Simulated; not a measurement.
The compound is RbMnF3 (cubic perovskite) (Pm-3m).

```xyz
5
Lattice="0.0000 -3.9281 0.0000 0.0000 0.0000 3.9281 -3.9281 0.0000 0.0000" Properties=species:S:1:pos:R:3 pbc="T T T"
Rb    0.0000    0.0000    0.0000
Mn   -1.9640   -1.9640    1.9640
F     0.0000   -1.9640    1.9640
F    -1.9640   -1.9640    0.0000
F    -1.9640    0.0000    1.9640
```

The structure was relaxed with LDA. The structure type comes from a generator and need not be one that this composition takes. The structure was generated from a model, not taken from a measurement. The runs that relaxed it are not among those shown. The program's search for lower electronic states was switched off, so nothing shows that the state found is the lowest. PAW set soft_2, made with PBE.

A constrained-RPA run (non-magnetic LDA; Mn d, bands v3 to c2, 4×4×4 mesh, medium accuracy) builds 5 functions on bands 3.2 eV wide, with 5.0 electrons in the window. The bare on-site interaction is 20.5 eV and the bare J 0.69 eV.

Question: Estimate U, U′ and J.

On the Mn d shell, U = 6.85 eV (33 % of the bare value), U′ = 5.72 eV, J = 0.57 eV.

The parent state is non-magnetic and the interaction static (zero frequency); U depends on the window and the orbitals, so it belongs to this model alone.

Run time: 57 s on 4 threads of Arm Neoverse V2, shared host (SCF and constrained RPA, LDA, RbMnF3, 5 atoms, k-mesh 6×6×6, cutoff 420 eV, screening k-mesh 4×4×4).

[Paths, hosts, dates, memory and timing lines, banners, echoed tables and standing remarks are left out of the program output.]

[Logs are printed without paths, hosts, clocks, repeated set-up lines and the standing remarks that a program may print on its own settings, such as how far it seeks lower states.]

[Runs of the session that timed out or met a known fault of the program may be left out.]

[Hosts, paths, dates, database ids (printed as entryN), source tags and the programs' standing remarks are cut or masked in the printed files.]
